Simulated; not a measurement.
# CaAlZn in the AlB2 type: lattice stability ahead of a resistivity run, part 3 of 3

Question: is the lattice of CaAlZn in the AlB2 type stable, and if so, what are its coupling constant and resistivity?

DFT PBE, scalar-relativistic, plane waves, PAW; PAW set soft_1.

So far, lowest on path (cm⁻¹): step 5 (lattice stability: q 2×2×2, k 4×4×4) -124. The relaxed cell has a = 4.585, c = 3.647 Å (conventional setting).

The structure was built from a prototype and need not be the compound's stable phase.

**6. Lattice stability: q 3×3×2, k 6×6×6**

An imaginary mode on so few k-points may come from the sampling, so the phonons are repeated with another q and k mesh.

File input.yaml:

```yaml
crystal:
  lattice:
    - [4.5854640309, 0.0, 0.0]
    - [-2.2927320154, 3.9711283389, 0.0]
    - [0.0, 0.0, 3.6474361418]
  atoms:
    - { symbol: Ca, position: [0.0, 0.0, 0.0] }
    - { symbol: Al, position: [0.3333333333, 0.6666666667, 0.5] }
    - { symbol: Zn, position: [0.6666666667, 0.3333333333, 0.5] }
kpoints:
  mp_grid: { grid: [6, 6, 6] }
hamiltonian:
  xc: pbe
  pseudopotentials: { kind: paw, paw: { folder: soft_1 } }
scf:
  occupations: { method: methfessel_paxton, width: 0.2 }
output:
  eigenvalues: true
phonons:
  method: dfpt
  qmesh: [3, 3, 2]
  temperatures: { t_max: 1000, t_step: 50 }
  qpath:
    path:
      - [[0.0, 0.0, 0.0], [0.5, 0.0, 0.0], [0.33333333, 0.33333333, 0.0], [0.0, 0.0, 0.0], [0.0, 0.0, 0.5], [0.5, 0.0, 0.5], [0.33333333, 0.33333333, 0.5], [0.0, 0.0, 0.5]]
      - [[0.5, 0.0, 0.5], [0.5, 0.0, 0.0]]
      - [[0.33333333, 0.33333333, 0.5], [0.33333333, 0.33333333, 0.0]]
    npoints: 10
```

Command:

```
> dft run input.yaml --threads 4 --pin off --max-ram 12288MiB --backend cpu --events-out ev --progress --plain --runs-dir out
```

Numbers of over 12 decimals in the logs are rounded to 6 here.

The program printed:

```text
[...]
Crystal: 3 atoms, lattice volume = 66.418 Å³
Basis set: ecut = 420 eV, 1315 PW (Γ), exchange–correlation on 64×64×50 points (8 copies of the dense FFT grid, shifted against one another)
Bands: 17, of which v1, the nominal top of the filled ones, is band 13 counted from 1 (12 counted from 0)
Symmetry: 12 space group operations
k-points: 28 of 216 (time reversal used)
[...]
SCF iter   1: F=—  HF=-5675.691299 eV  |F-HF|=—  |Δ(HF+E_count)|=         —  Δρ=9.82e-2  dr2=6.14e0  ethr=3.10e-3  ⟨swp⟩=6.4  Hψ=2843  notcnv=0
[...]
SCF iter  11: F=-5674.271858 eV  HF=-5674.271858 eV  |F-HF|=1.82e-12  |Δ(HF+E_count)|=  1.36e-11  S|Δr|=    0.00e0  Δρ=3.95e-8  dr2=7.75e-13  ethr=1.00e-12  ⟨swp⟩=6.4  Hψ=2125  notcnv=0
SCF 1 converged in 11 iterations: F = -5674.271858 eV  dr2 = 7.75e-13
[...]
SCF converged after 11 iterations
[...]
Free energy (F): -5674.271858 eV
[...]
Internal energy: -5674.275368 eV  (E = F + TS)
E sigma→0 (E₀):  -5674.272735 eV
Entropy (-TS):   0.003510 eV (1.170 meV/atom)
Fermi energy:    7.378775 eV
[...]
--- Band table (eV; the first three rows and the last of 28) ---
  k-point 0: bands = [... 9 lower, 0.3133, 6.9744, 6.9744, 8.2655, 8.9329, 10.2352, 10.3880, 10.3880]
  k-point 1: bands = [... 9 lower, 0.3634, 7.2620, 7.2620, 7.3780, 8.9056, 9.6461, 9.6461, 10.3049]
  k-point 2: bands = [... 9 lower, 0.9470, 5.2177, 8.0900, 8.0900, 8.9095, 8.9095, 9.7217, 11.1725]
  k-point 27: bands = [... 9 lower, 3.3342, 3.5055, 6.0255, 6.1902, 6.8264, 9.8111, 11.3699, 11.7378]
[...]
ASR residual: 5.395e-5 → 0.000e0 eV/Å²; symmetrization residual: 7.480e-6 eV/Å²
  ASR residual per site (eV/Å²): 3.82e-5 6.81e-6 5.39e-5
  Γ frequencies (cm⁻¹): 0.00 0.00 0.00 132.23 170.36 170.36 207.14 262.42 262.42
--- Phonons (arbitrary-q DFPT): 6 irreducible q on the 3×3×2 mesh ---
[...]
interpolated dispersion: 93 rows × 9 modes
[...]
```

It took 54 s on 4 threads of Intel Xeon Platinum 8375C at 2.90GHz (Ice Lake), shared host; peak memory 0.68 GiB; 3.4 min of CPU time.

Numbers from this step:

```
share of imaginary modes in the plain interpolation between solved wavevectors : 0.044
highest frequency, solved or plainly interpolated                              : 288.8 cm⁻¹
```

Solved on the 3×3×2 mesh alone; all other wavevectors are interpolated. The phonon branches at the labelled points (cm⁻¹):

| point | branch 1 | branch 2 | branch 3 | branch 4 | branch 5 | branch 6 | branch 7 | branch 8 | branch 9 |
| --- | --- | --- | --- | --- | --- | --- | --- | --- | --- |
| Γ | 0 | 0 | 0 | 132 | 170 | 170 | 207 | 262 | 262 |
| halfway | 67 | 70 | 113 | 132 | 159 | 159 | 195 | 267 | 272 |
| M | 94 | 113 | 134 | 138 | 142 | 172 | 177 | 262 | 278 |
| halfway | 94 | 116 | 128 | 137 | 144 | 167 | 183 | 263 | 274 |
| K | 95 | 120 | 126 | 131 | 149 | 159 | 190 | 266 | 269 |
| halfway | 74 | 78 | 126 | 133 | 153 | 159 | 191 | 268 | 272 |
| Γ | 0 | 0 | 0 | 132 | 170 | 170 | 207 | 262 | 262 |
| halfway | 36 | 67 | 67 | 116 | 169 | 169 | 193 | 262 | 262 |
| A | -36 | 79 | 98 | 98 | 166 | 166 | 196 | 261 | 261 |
| halfway | -83 | 77 | 105 | 120 | 162 | 175 | 194 | 263 | 265 |
| L | -103 | 74 | 113 | 141 | 160 | 180 | 180 | 264 | 273 |
| halfway | -99 | 66 | 120 | 141 | 162 | 176 | 178 | 252 | 284 |
| H | -95 | 57 | 128 | 142 | 166 | 171 | 176 | 246 | 289 |
| halfway | -87 | 74 | 109 | 123 | 162 | 176 | 191 | 257 | 272 |
| A | -36 | 79 | 98 | 98 | 166 | 166 | 196 | 261 | 261 |
| jump to L | -103 | 74 | 113 | 141 | 160 | 180 | 180 | 264 | 273 |
| halfway | 49 | 100 | 113 | 141 | 147 | 169 | 184 | 266 | 271 |
| M | 94 | 113 | 134 | 138 | 142 | 172 | 177 | 262 | 278 |
| jump to H | -95 | 57 | 128 | 142 | 166 | 171 | 176 | 246 | 289 |
| halfway | 75 | 77 | 127 | 135 | 148 | 161 | 186 | 259 | 277 |
| K | 95 | 120 | 126 | 131 | 149 | 159 | 190 | 266 | 269 |

The phonon branches as a text plot (rows in cm⁻¹):

```
    281 |    *****   *                  *******        ********
    264 |********************************      ***********   ****
    248 |                                ******           ***
    232 |
    215 |
    199 |****         ***************          ****
    183 |    *********              ************   **************
    166 |******************************************* *********
    150 |    *  **** **                             ****    *****
    134 |********************        **********    **************
    117 |   * ******* *      *      * *****  ****  *******     **
    101 |  *  ******** *      ********         ****   *  *    * *
     85 |    *       ** *     *******           *** **  *     **
     69 |   *         **             ******  ***   *   *   ***
     52 | **            *    *             **         *   *
     36 | *              *  ***                             *
     20 |*               * *   *
      3 |                 **
    -13 |
    -29 |                       **                   *
    -46 |                         *               *
    -62 |                          *            **
    -78 |                           *                      *
    -95 |                            ***********   **     *
         Γ     M   K      Γ      A     L   H      A|L    M|H    K
```

Lowest modes at the softest wavevector of the mesh. The modes at q = (0.333, 0.333, 0.500) (shares of kinetic energy by element, %) (negative means imaginary):

| mode | frequency (cm⁻¹) | Ca % | Al % | Zn % |
| --- | --- | --- | --- | --- |
| 1 | -95.3 | 14 | 86 | 0 |
| 2 | 57.4 | 7 | 0 | 93 |
| 3 | 127.8 | 0 | 7 | 93 |
| 4 | 141.6 | 0 | 0 | 100 |
| 5 | 165.7 | 93 | 0 | 7 |
| 6 | 171.2 | 85 | 15 | 0 |

Displacements in mode 1 (-95.3 cm⁻¹), the largest set to 1, in the home cell (x, y, z of the real part, then of the imaginary part):
```
Ca1  0.00 -0.24  0.00  0.24  0.00  0.00
Al2  0.00  0.00 -1.00  0.00  0.00  0.00
Zn3  0.00  0.00  0.00  0.00  0.00  0.00
```

Displacements in mode 2 (57.4 cm⁻¹), the largest set to 1, in the home cell (x, y, z of the real part, then of the imaginary part):
```
Ca1 -0.21 -0.12  0.00 -0.12  0.21  0.00
Al2  0.00  0.00  0.00  0.00  0.00  0.00
Zn3  0.00  0.00 -1.00  0.00  0.00  0.00
```

The modes has structure finer than the step of the table below, so its rows give means over 10 cm⁻¹, whole bins alone (the curve runs from -111 to 307 cm⁻¹). Peaks (cm⁻¹: height): Al 178.4: 0.0144, 265.2: 0.0997; Ca 162.6: 0.0672, 265.2: 0.0101; Zn 91.6: 0.0285, 112.6: 0.0382, 136.3: 0.0516, 265.2: 0.00939.

Phonopy on the run's constants, 15x15x15 mesh, Gaussian sigma 3.0 cm⁻¹. The modes by wavenumber; means over each step; values in 1/cm⁻¹/cell:

| wavenumber (cm⁻¹) | Al | Ca | Zn |
| --- | --- | --- | --- |
| -100 | 0.00366 | 7.8e-4 | 3.0e-4 |
| -90 | 0.00556 | 0.00120 | 5.6e-4 |
| -80 | 0.00588 | 0.00126 | 7.2e-4 |
| -70 | 0.00212 | 4.1e-4 | 4.2e-4 |
| -60 | 0.00331 | 8.2e-4 | 8.8e-4 |
| -50 | 0.00477 | 0.00123 | 0.00132 |
| -40 | 0.00181 | 3.8e-4 | 6.1e-4 |
| -30 | 5.0e-4 | 8.4e-5 | 2.8e-4 |
| -20 | 2.8e-4 | 5.4e-5 | 2.0e-4 |
| -10 | 2.8e-5 | 5.7e-6 | 2.0e-5 |
| 0 | 1.9e-5 | 2.8e-5 | 4.6e-5 |
| 10 | 6.1e-4 | 3.3e-4 | 7.5e-4 |
| 20 | 0.00155 | 9.5e-4 | 0.00208 |
| 30 | 0.00221 | 0.00146 | 0.00305 |
| 40 | 0.00238 | 0.00165 | 0.00334 |
| 50 | 0.00201 | 0.00166 | 0.00369 |
| 60 | 0.00221 | 0.00216 | 0.00754 |
| 70 | 0.00352 | 0.00288 | 0.0189 |
| 80 | 0.00530 | 0.00311 | 0.0280 |
| 90 | 0.00549 | 0.00338 | 0.0279 |
| 100 | 0.00669 | 0.00361 | 0.0239 |
| 110 | 0.00837 | 0.00401 | 0.0329 |
| 120 | 0.00722 | 0.00340 | 0.0277 |
| 130 | 0.0103 | 0.0122 | 0.0350 |
| 140 | 0.00735 | 0.0202 | 0.0333 |
| 150 | 0.00303 | 0.0225 | 0.00562 |
| 160 | 0.00515 | 0.0567 | 0.00850 |
| 170 | 0.00954 | 0.0529 | 0.00674 |
| 180 | 0.0127 | 0.0494 | 0.00587 |
| 190 | 0.00706 | 0.0263 | 0.00347 |
| 200 | 0.00312 | 0.00646 | 3.2e-4 |
| 210 | 4.3e-4 | 3.3e-4 | 1.1e-6 |
| 220 | 4.0e-7 | 3.0e-7 | 0 |
| 230 | 0 | 0 | 0 |
| 240 | 3.6e-4 | 6.6e-6 | 4.0e-6 |
| 250 | 0.00829 | 3.5e-4 | 3.6e-4 |
| 260 | 0.0587 | 0.00490 | 0.00542 |
| 270 | 0.0731 | 0.00909 | 0.00763 |
| 280 | 0.0229 | 0.00347 | 0.00244 |
| 290 | 0.00234 | 4.0e-4 | 2.1e-4 |
| 300 | 1.2e-5 | 1.7e-6 | 8.5e-7 |

No LO-TO term; unit eigenvectors of the mass-weighted matrix. Modes at Γ, with each element's share of the kinetic energy:

| mode | frequency (cm⁻¹) | symmetry | Ca % | Al % | Zn % |
| --- | --- | --- | --- | --- | --- |
| 1 | 0.0 | unnamed | 30 | 20 | 49 |
| 2 | 0.0 | unnamed | 30 | 20 | 49 |
| 3 | 0.0 | unnamed | 30 | 20 | 49 |
| 4 | 132.2 | A2'' | 29 | 21 | 51 |
| 5 | 170.4 | E' | 61 | 0 | 39 |
| 6 | 170.4 | E' | 61 | 0 | 39 |
| 7 | 207.1 | A2'' | 41 | 59 | 0 |
| 8 | 262.4 | E' | 9 | 80 | 11 |
| 9 | 262.4 | E' | 9 | 80 | 11 |

Displacements in mode 4 (132.2 cm⁻¹), the largest set to 1:
```
Ca1  0.00  0.00 -0.96
Al2  0.00  0.00 -1.00
Zn3  0.00  0.00  1.00
```

Displacements in mode 9 (262.4 cm⁻¹), the largest set to 1:
```
Ca1 -0.28  0.00  0.00
Al2  1.00  0.00  0.00
Zn3 -0.24  0.00  0.00
```

Among the solved wavevectors the lowest mode, translations apart, is -95.3 cm⁻¹, imaginary.

**7. Phonons: Fermi–Dirac smearing of 0.3 eV**

The phonons are repeated on the same meshes with a wide Fermi–Dirac smearing, to see whether the soft mode comes from sharp features of the Fermi surface.

input.yaml, as its differences from that of step 6:

```diff
@@ -15,3 +15,3 @@
 scf:
-  occupations: { method: methfessel_paxton, width: 0.2 }
+  occupations: { method: fermi_dirac, width: 0.3 }
 output:
```

The program printed:

```text
band count auto-derived: 18 (N_el = 25.0; filled up to band 13; 17 by the electrons, moments and atoms)
[...]
Crystal: 3 atoms, lattice volume = 66.418 Å³
Basis set: ecut = 420 eV, 1315 PW (Γ), exchange–correlation on 64×64×50 points (8 copies of the dense FFT grid, shifted against one another)
Bands: 18, of which v1, the nominal top of the filled ones, is band 13 counted from 1 (12 counted from 0)
Symmetry: 12 space group operations
k-points: 28 of 216 (time reversal used)
[...]
SCF iter   1: F=—  HF=-5675.932863 eV  |F-HF|=—  |Δ(HF+E_count)|=         —  Δρ=9.82e-2  dr2=6.32e0  ethr=3.10e-3  ⟨swp⟩=7.5  Hψ=7008  notcnv=0
automatic band count: the SCF goes on with 23 bands, as 18 were too few: they end inside the smearing window of the response
[...]
SCF iter   2: F=—  HF=-5675.007524 eV  |F-HF|=—  |Δ(HF+E_count)|=   9.25e-1  Δρ=4.93e-2  dr2=2.02e0  ethr=3.10e-3  ⟨swp⟩=2.0  Hψ=1379  notcnv=0
[...]
SCF iter  11: F=-5674.466187 eV  HF=-5674.466187 eV  |F-HF|=1.82e-12  |Δ(HF+E_count)|=  1.64e-11  Δρ=2.13e-8  dr2=2.96e-13  ethr=1.00e-12  ⟨swp⟩=5.4  Hψ=2238  notcnv=0
SCF 1 converged in 11 iterations: F = -5674.466187 eV  dr2 = 2.96e-13
[...]
SCF converged after 11 iterations
Free energy (F): -5674.466187 eV
[...]
Internal energy: -5674.040393 eV  (E = F + TS)
E sigma→0 (E₀):  -5674.253290 eV
Entropy (-TS):   -0.425793 eV (-141.931 meV/atom)
Fermi energy:    7.309743 eV
[...]
--- Band table (eV; the first three rows and the last of 28) ---
  k-point 0: bands = [... 9 lower, 0.2976, 6.9634, 6.9634, 8.2612, 8.9436, 10.2190, 10.3801, 10.3801, ... 6 higher]
  k-point 1: bands = [... 9 lower, 0.3557, 7.2505, 7.2505, 7.3765, 8.8841, 9.6577, 9.6577, 10.3256, ... 6 higher]
  k-point 2: bands = [... 9 lower, 0.9340, 5.2119, 8.0760, 8.0760, 8.9266, 8.9266, 9.6990, 11.1822, ... 6 higher]
  k-point 27: bands = [... 9 lower, 3.3049, 3.4889, 6.0092, 6.1802, 6.8329, 9.8254, 11.3914, 11.7660, ... 6 higher]
[...]
ASR residual: 8.889e-4 → 0.000e0 eV/Å²; symmetrization residual: 1.611e-6 eV/Å²
  ASR residual per site (eV/Å²): 8.89e-4 1.32e-5 7.33e-5
  Γ frequencies (cm⁻¹): 0.00 0.00 0.00 127.70 172.35 172.35 204.93 261.36 261.36
--- Phonons (arbitrary-q DFPT): 6 irreducible q on the 3×3×2 mesh ---
[...]
interpolated dispersion: 93 rows × 9 modes
[...]
```

The job ended after 64 s (4 threads; peak memory 0.72 GiB; 4 min of CPU time).

Numbers from this step:

```
share of imaginary modes in the plain interpolation between solved wavevectors : 0.0399
highest frequency, solved or plainly interpolated                              : 284.2 cm⁻¹
```

Solved on the 3×3×2 mesh alone; all other wavevectors are interpolated. The phonon branches at the labelled points (cm⁻¹):

| point | branch 1 | branch 2 | branch 3 | branch 4 | branch 5 | branch 6 | branch 7 | branch 8 | branch 9 |
| --- | --- | --- | --- | --- | --- | --- | --- | --- | --- |
| Γ | 0 | 0 | 0 | 128 | 172 | 172 | 205 | 261 | 261 |
| halfway | 65 | 69 | 107 | 130 | 157 | 158 | 192 | 260 | 267 |
| M | 90 | 111 | 133 | 134 | 142 | 166 | 170 | 252 | 273 |
| halfway | 91 | 114 | 125 | 133 | 145 | 166 | 174 | 255 | 269 |
| K | 92 | 117 | 124 | 126 | 153 | 157 | 182 | 261 | 262 |
| halfway | 72 | 77 | 120 | 131 | 151 | 157 | 189 | 261 | 267 |
| Γ | 0 | 0 | 0 | 128 | 172 | 172 | 205 | 261 | 261 |
| halfway | 50 | 68 | 68 | 111 | 171 | 171 | 197 | 259 | 259 |
| A | 47 | 65 | 99 | 99 | 167 | 167 | 205 | 257 | 257 |
| halfway | -63 | 62 | 107 | 119 | 162 | 176 | 196 | 259 | 260 |
| L | -90 | 60 | 114 | 138 | 161 | 178 | 180 | 261 | 267 |
| halfway | -87 | 54 | 120 | 139 | 162 | 176 | 180 | 248 | 279 |
| H | -83 | 47 | 126 | 141 | 164 | 172 | 180 | 241 | 284 |
| halfway | -70 | 60 | 111 | 122 | 162 | 177 | 193 | 252 | 268 |
| A | 47 | 65 | 99 | 99 | 167 | 167 | 205 | 257 | 257 |
| jump to L | -90 | 60 | 114 | 138 | 161 | 178 | 180 | 261 | 267 |
| halfway | 50 | 93 | 113 | 138 | 146 | 169 | 180 | 259 | 267 |
| M | 90 | 111 | 133 | 134 | 142 | 166 | 170 | 252 | 273 |
| jump to H | -83 | 47 | 126 | 141 | 164 | 172 | 180 | 241 | 284 |
| halfway | 71 | 76 | 125 | 136 | 146 | 163 | 185 | 252 | 273 |
| K | 92 | 117 | 124 | 126 | 153 | 157 | 182 | 261 | 262 |

The phonon branches as a text plot (rows in cm⁻¹):

```
    276 |    ****                       *******        ********
    261 |*****   ************************      *********      ***
    245 |     ***                        *******        ******
    230 |
    214 |
    198 |****          ***************         ****
    183 |    *   *** **             ************   *****  *******
    167 |***  ******** ***************************** **********
    152 |   **   ***  **                            ***     ** **
    136 |  **************             ********     *************
    120 |**      **** *  *****      ************   ****   *******
    105 |   * ***   ** *      * ******         ****    ***    *
     89 |  * *********         *                     ** **     **
     73 |   *         * *     * *                   *  *     **
     58 |  **          *     *** *********   *******  *    **
     42 | *             *   **  **        ***     *       * *
     27 |**              *        *              *
     11 |*               * *
     -5 |                 *
    -20 |                          *                 *
    -36 |                                       *
    -51 |
    -67 |                           **         *           *
    -83 |                             *********    **     *
         Γ     M   K      Γ      A     L   H      A|L    M|H    K
```

Lowest modes at the softest wavevector of the mesh. Modes at q = (0.333, 0.333, 0.500), with each element's share of the kinetic energy (negative means imaginary):

| mode | frequency (cm⁻¹) | Ca % | Al % | Zn % |
| --- | --- | --- | --- | --- |
| 1 | -83.2 | 19 | 81 | 0 |
| 2 | 47.0 | 6 | 0 | 94 |
| 3 | 125.6 | 0 | 8 | 92 |
| 4 | 141.0 | 0 | 0 | 100 |
| 5 | 164.3 | 94 | 0 | 6 |
| 6 | 172.0 | 82 | 17 | 1 |

Displacements in mode 1 (-83.2 cm⁻¹), the largest set to 1, in the home cell (x, y, z of the real part, then of the imaginary part):
```
Ca1  0.00 -0.28  0.00  0.28  0.00  0.00
Al2  0.00  0.00 -1.00  0.00  0.00  0.00
Zn3  0.00  0.00  0.00  0.00  0.00  0.00
```

Displacements in mode 3 (125.6 cm⁻¹), the largest set to 1, in the home cell (x, y, z of the real part, then of the imaginary part):
```
Ca1  0.00  0.00 -0.09  0.00  0.00  0.00
Al2  0.00  0.45  0.00  0.45  0.00  0.00
Zn3 -0.87 -0.50  0.00  0.50 -0.87  0.00
```

Among the solved wavevectors the lowest mode, translations apart, is -83.2 cm⁻¹, imaginary.

For the lowest on path, step 6 gave -103 cm⁻¹; this run, with occupations Fermi-Dirac and smearing width 0.3 eV, gives -90.4 cm⁻¹.

**8. Results**

| Item | Value |
| --- | --- |
| phonon run of the rows without a label of their own | PBE, q 3×3×2, k 6×6×6 |
| softest mode on the q mesh | -95.3 cm⁻¹ at q = (0.333, 0.333, 0.5) |
| highest frequency, solved or plainly interpolated | 289 cm⁻¹ |

What this shows: The lattice is dynamically unstable at this level: a mode at q = (0.333, 0.333, 0.5) is imaginary, 95.3i cm⁻¹, so no harmonic coupling constant or resistivity is defined for this structure. These meshes are coarse, and single modes of a metal can move by tens of cm⁻¹ with the k mesh. The coarser mesh found an imaginary mode at another wavevector, which this mesh lacks. The phonon runs are not spin-polarised. The structure was built by hand as an ordered model, and its stability against other phases was not tested.

[Logs are printed without paths, hosts, clocks, repeated set-up lines and the standing remarks that a program may print on its own settings, such as how far it seeks lower states.]

[Hosts, paths, dates, database ids (printed as entryN), source tags and the programs' standing remarks are cut or masked in the printed files.]
